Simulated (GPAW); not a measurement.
# Hf2COS MXene monolayer: work function by functional and basis, part 2 of 2

How far do functional and basis move the work function of Hf2COS MXene monolayer?

GPAW 26.7.0; GPAW, PAW setups; layer in a repeated cell with vacuum, relaxation of atoms and in-plane cell (the session's first sound run).

So far, upper work function (eV): step 3 (the slab's potential, PBE, GPAW) 4.65; step 5 (self-consistent run: xc = "LDA") 5.09; step 6 (self-consistent run: xc = "RPBE") 4.47; step 7 (OptPBE vdW: xc = "optPBE-vdW", GPAW, PAW setups, GPAW) 4.86; step 8 (self-consistent run: xc = "vdW-DF2", GPAW, PAW setups, GPAW) 5.00.

## 9. Real-space grid: mode = "fd"

Level of this step: GPAW, PAW setups; slab in vacuum (GPAW).

A real-space grid is a second complete basis, so it checks the plane-wave result.

The input, run.py:

```python
import json
import numpy as np
from ase import Atoms
from gpaw import GPAW

slab = Atoms(
    ['S', 'Hf', 'C', 'Hf', 'O'],
    positions=[
        [-0.00000, 1.93033, 7.00000],
        [1.67171, 0.96516, 8.59983],
        [-0.00000, -0.00000, 9.92444],
        [-0.00000, 1.93033, 11.30779],
        [1.67171, 0.96516, 12.21068]],
    cell=[[3.34342, 0.0, 0.0], [-1.67171, 2.89549, 0.0], [0.0, 0.0, 19.2107]],
    pbc=[True, True, False])

slab.calc = GPAW(mode='fd', h=0.18, xc='PBE', kpts={'size': (12, 12, 1), 'gamma': True},
                 occupations={'name': 'fermi-dirac', 'width': 0.05}, nbands='160%',
                 convergence={'density': 1e-05}, maxiter=200,
                 poissonsolver={'dipolelayer': 'xy'},
                 symmetry={'tolerance': 1e-3}, txt='slab.txt')
result = {}
energy = slab.get_potential_energy()
fermi = slab.calc.get_fermi_level()
v = slab.calc.get_electrostatic_potential().mean((0, 1)) - fermi
n = slab.calc.get_pseudo_density().mean((0, 1))
L = slab.cell[2, 2]
z = np.arange(len(v)) * L / len(v)
low, high = slab.positions[:, 2].min(), slab.positions[:, 2].max()
below, above = np.interp([low - 4.8, high + 4.8], z, v)
slopes = [np.interp(x, z, np.gradient(v, z)) for x in (low - 4.8, high + 4.8)]
eps = np.array([[slab.calc.get_eigenvalues(k, s) for k in range(len(slab.calc.get_ibz_k_points()))]
                for s in range(slab.calc.get_number_of_spins())]) - fermi
top, bottom = eps[eps < 0].max(), eps[eps > 0].min()
dipole = slab.get_dipole_moment()[2]
print(f'energy {energy:.4f} eV, Fermi level {fermi:.4f} eV, dipole {dipole:.5f} e A')
print(f'potential 4.8 A off the faces, from the Fermi level: lower {below:.4f} eV, upper {above:.4f} eV')
print(f'slope of the potential there: lower {slopes[0]:.5f}, upper {slopes[1]:.5f} eV/A')
print(f'nearest levels on the mesh: {top:.4f} and {bottom:.4f} eV')
print('magnetic moment', round(slab.get_magnetic_moment(), 3))
result.update(energy=energy, fermi=fermi, dipole=dipole, below=below, above=above, slopes=slopes, edges=[top, bottom],
              z=z.tolist(), v=v.tolist(), n=n.tolist(), positions=slab.positions.tolist(),
              forces=slab.get_forces(apply_constraint=False).tolist(), moments=slab.get_magnetic_moments().tolist())
json.dump(result, open('result.json', 'w'))
```

On the command line:

```bash
OMP_NUM_THREADS=1 OPENBLAS_NUM_THREADS=1 python run.py
```

The log of the run:

```text
energy -42.2951 eV, Fermi level -5.3424 eV, dipole 0.07335 e A
potential 4.8 A off the faces, from the Fermi level: lower 6.0280 eV, upper 4.6568 eV
slope of the potential there: lower -0.00004, upper 0.00001 eV/A
nearest levels on the mesh: -0.1163 and 0.0164 eV
magnetic moment 0.0
```

The job ended after 2.1 min (1 thread of AMD EPYC 9B14 (Zen 4), shared host; peak memory 0.6 GiB).

Numbers from this step:

```
dipole along the normal                    : 0.07335 e·Å
levels nearest the Fermi level on the mesh : -0.1163, 0.01644 eV from the Fermi level
upper work function                        : 4.657 eV
lower work function                        : 6.028 eV
```

The electrostatic potential energy of an electron (without an applied field's), less the Fermi level, planar mean oscillates, so the rows of the table below give means over windows of 0.5 Å about each position, cut where the curve ends. Its maxima inside the range that stand out by 2 % of the span (Å: eV): 0.71: 6.03, 7.65: -5.12, 9.52: -5.82, 10.41: -5.28. Its minima: 7.03: -16.1, 8.63: -20.5, 9.96: -9.52, 11.30: -21.2.

Electrostatic potential energy of an electron (without an applied field's), less the Fermi level, planar mean against z; means over each step:

```tsv
z (Å)	electrostatic potential energy of an electron (without an applied field's), less the Fermi level, planar mean (eV)
0.0	5.91
0.5	6.03
1.0	6.03
1.5	6.03
2.0	6.03
2.5	6.03
3.0	6.03
3.5	6.03
4.0	6.02
4.5	6.01
5.0	5.95
5.5	5.61
6.0	3.91
6.5	-3.33
7.0	-14.1
7.5	-7.22
8.0	-9.12
8.5	-18.8
9.0	-13.5
9.5	-6.61
10.0	-8.33
10.5	-6.55
11.0	-16.1
11.5	-19.0
12.0	-13.3
12.5	-4.92
13.0	2.80
13.5	4.33
14.0	4.59
14.5	4.64
15.0	4.65
15.5	4.66
16.0	4.66
16.5	4.66
17.0	4.66
17.5	4.66
18.0	4.66
18.5	4.66
19.0	4.66
```

The upper face's work function is 4.657 eV, against 4.653 eV in the first plane-wave PBE run at this geometry.

## 10. Atomic orbitals: mode = "lcao"

Atom-centred orbitals end a few angstrom from the surface, which tests how much the density's tail matters.

Edit run.py of step 9 so:

```diff
@@ -16,4 +16,4 @@
 
-slab.calc = GPAW(mode='fd', h=0.18, xc='PBE', kpts={'size': (12, 12, 1), 'gamma': True},
-                 occupations={'name': 'fermi-dirac', 'width': 0.05}, nbands='160%',
+slab.calc = GPAW(mode='lcao', basis='dzp', h=0.18, xc='PBE', kpts={'size': (12, 12, 1), 'gamma': True},
+                 occupations={'name': 'fermi-dirac', 'width': 0.05}, nbands='120%',
                  convergence={'density': 1e-05}, maxiter=200,
```

The log of the run:

```text
energy -40.4065 eV, Fermi level -5.4659 eV, dipole 0.06421 e A
potential 4.8 A off the faces, from the Fermi level: lower 6.0660 eV, upper 4.8658 eV
slope of the potential there: lower -0.00000, upper 0.00001 eV/A
nearest levels on the mesh: -0.0992 and 0.0118 eV
magnetic moment 0.0
```

Elapsed: 5.2 min, on 1 thread; peak memory 0.34 GiB.

Numbers from this step:

| Item | Value |
| --- | --- |
| dipole along the normal | 0.06421 e·Å |
| levels nearest the Fermi level on the mesh | -0.09920, 0.01184 eV from the Fermi level |
| upper work function | 4.866 eV |
| lower work function | 6.066 eV |

The electrostatic potential energy of an electron (without an applied field's), less the Fermi level, planar mean oscillates, so the rows of the table below give means over windows of 0.5 Å about each position, cut where the curve ends. Its maxima inside the range that stand out by 2 % of the span (Å: eV): 2.85: 6.07, 7.65: -5.23, 9.52: -5.89, 10.41: -5.36. Its minima: 7.03: -16.1, 8.63: -20.6, 9.96: -9.58, 11.30: -21.3.

Electrostatic potential energy of an electron (without an applied field's), less the Fermi level, planar mean against z; means over each step:

```tsv
z (Å)	electrostatic potential energy of an electron (without an applied field's), less the Fermi level, planar mean (eV)
0.0	5.96
0.5	6.07
1.0	6.07
1.5	6.07
2.0	6.07
2.5	6.07
3.0	6.07
3.5	6.07
4.0	6.06
4.5	6.06
5.0	6.00
5.5	5.67
6.0	3.97
6.5	-3.29
7.0	-14.1
7.5	-7.32
8.0	-9.27
8.5	-18.9
9.0	-13.6
9.5	-6.69
10.0	-8.40
10.5	-6.64
11.0	-16.2
11.5	-19.2
12.0	-13.5
12.5	-4.87
13.0	2.99
13.5	4.55
14.0	4.80
14.5	4.85
15.0	4.86
15.5	4.86
16.0	4.87
16.5	4.87
17.0	4.87
17.5	4.87
18.0	4.87
18.5	4.87
19.0	4.87
```

The upper face's work function is 4.866 eV, against 4.653 eV in the first plane-wave PBE run at this geometry.

## 11. Cost and result by level

Times are for 1 thread of AMD EPYC 9B14 (Zen 4), shared host. The series side by side:

```tsv
no.	run	upper work function (eV)	lower work function (eV)	time	memory (GiB)
1	pw	4.653	6.029	42 s	0.26
2	revPBE	4.490	5.934	42 s	0.26
3	LDA	5.086	6.267	42 s	0.26
4	RPBE	4.473	5.935	42 s	0.26
5	optPBE vdW	4.855	6.230	54 s	0.43
6	vdW DF2	4.997	6.348	64 s	0.43
7	fd	4.657	6.028	2.1 min	0.6
8	lcao	4.866	6.066	5.2 min	0.34
```

## 12. Side by side

Results and costs are gathered.

This step: comparison of work functions, dipole and cost (GPAW 26.7.0).

Ladder, by row:

```tsv
step	code	work function, upper (eV)	work function, lower (eV)	dipole (e Å)	wall time (s)	peak memory (GiB)	threads
pw	GPAW	4.653	6.029	0.07349	42.39	0.26	1
revPBE	GPAW	4.49	5.934	0.07711	41.96	0.26	1
LDA	GPAW	5.086	6.267	0.06305	41.59	0.26	1
RPBE	GPAW	4.473	5.935	0.07806	42.29	0.26	1
optPBE-vdW	GPAW	4.855	6.23	0.07343	54.28	0.43	1
vdW-DF2	GPAW	4.997	6.348	0.07212	64.24	0.43	1
fd	GPAW	4.657	6.028	0.07335	123.1	0.6	1
lcao	GPAW	4.866	6.066	0.06421	311.5	0.34	1
```

## 13. A changed run

One more run, with changed settings.

This step: GPAW, PAW setups; slab in vacuum (GPAW 26.7.0).

Edit run.py of step 10 so:

```diff
@@ -3,3 +3,4 @@
 from ase import Atoms
-from gpaw import GPAW
+from gpaw import GPAW, PW
+from gpaw.external import ConstantElectricField
 
@@ -16,6 +17,7 @@
 
-slab.calc = GPAW(mode='lcao', basis='dzp', h=0.18, xc='PBE', kpts={'size': (12, 12, 1), 'gamma': True},
-                 occupations={'name': 'fermi-dirac', 'width': 0.05}, nbands='120%',
-                 convergence={'density': 1e-05}, maxiter=200,
+slab.calc = GPAW(mode=PW(500), xc='PBE', kpts={'size': (12, 12, 1), 'gamma': True},
+                 occupations={'name': 'fermi-dirac', 'width': 0.05}, nbands='160%',
+                 convergence={'density': 1e-05}, maxiter=100,
                  poissonsolver={'dipolelayer': 'xy'},
+                 external=ConstantElectricField(3.0, [0, 0, 1]),
                  symmetry={'tolerance': 1e-3}, txt='slab.txt')
```

The log of the run:

```text
energy -43.8839 eV, Fermi level -2.4358 eV, dipole 1.60067 e A
potential 4.8 A off the faces, from the Fermi level: lower 24.4415 eV, upper -3.8024 eV
slope of the potential there: lower -1.66117, upper 0.03831 eV/A
nearest levels on the mesh: -0.1607 and 0.0854 eV
magnetic moment 0.0
```

Elapsed: 3.6 min, on 1 thread; peak memory 0.55 GiB.

The run finished. A setting was moved off its sound value on purpose, so it serves as a test and not as the result.

The fault put into the input: a field far too strong (field = 3.0).

The two runs compared:

```tsv
quantity	this run	sound run	difference
dipole along the normal (e·Å)	1.6007	0.073494	1.53
```

One result that differs is the dipole along the normal, 1.60 e·Å against 0.0735 e·Å.

## 14. What came out

```json
{
 "work function, upper and lower face": "4.653 and 6.029 eV",
 "dipole along the normal": "0.0735 e Å"
}
```

What this shows: With plane waves and PBE the work function is 4.65 eV on the upper face and 6.03 eV on the lower. The two faces differ by 1.4 eV, the step that the slab's dipole makes (e p/(ε0 A) gives 1.4 eV), so the dipole layer is needed. Over the sound runs of the table the upper face's work function spans 4.473 (RPBE) to 5.086 eV (LDA). Atomic orbitals miss the plane-wave value by 0.21 eV, since they describe the tail of the density in the vacuum poorly. The relaxation of atoms and cell ran in a fully periodic cell without the dipole layer, so the atoms of this polar layer felt a small spurious field. The layer's cell and atoms come from the relaxation; spin-orbit coupling and temperature are left out.

[Logs are printed without paths, hosts, clocks, repeated set-up lines and the standing remarks that a program may print on its own settings, such as how far it seeks lower states.]

[Hosts, paths, dates, database ids (printed as entryN), source tags and the programs' standing remarks are cut or masked in the printed files.]
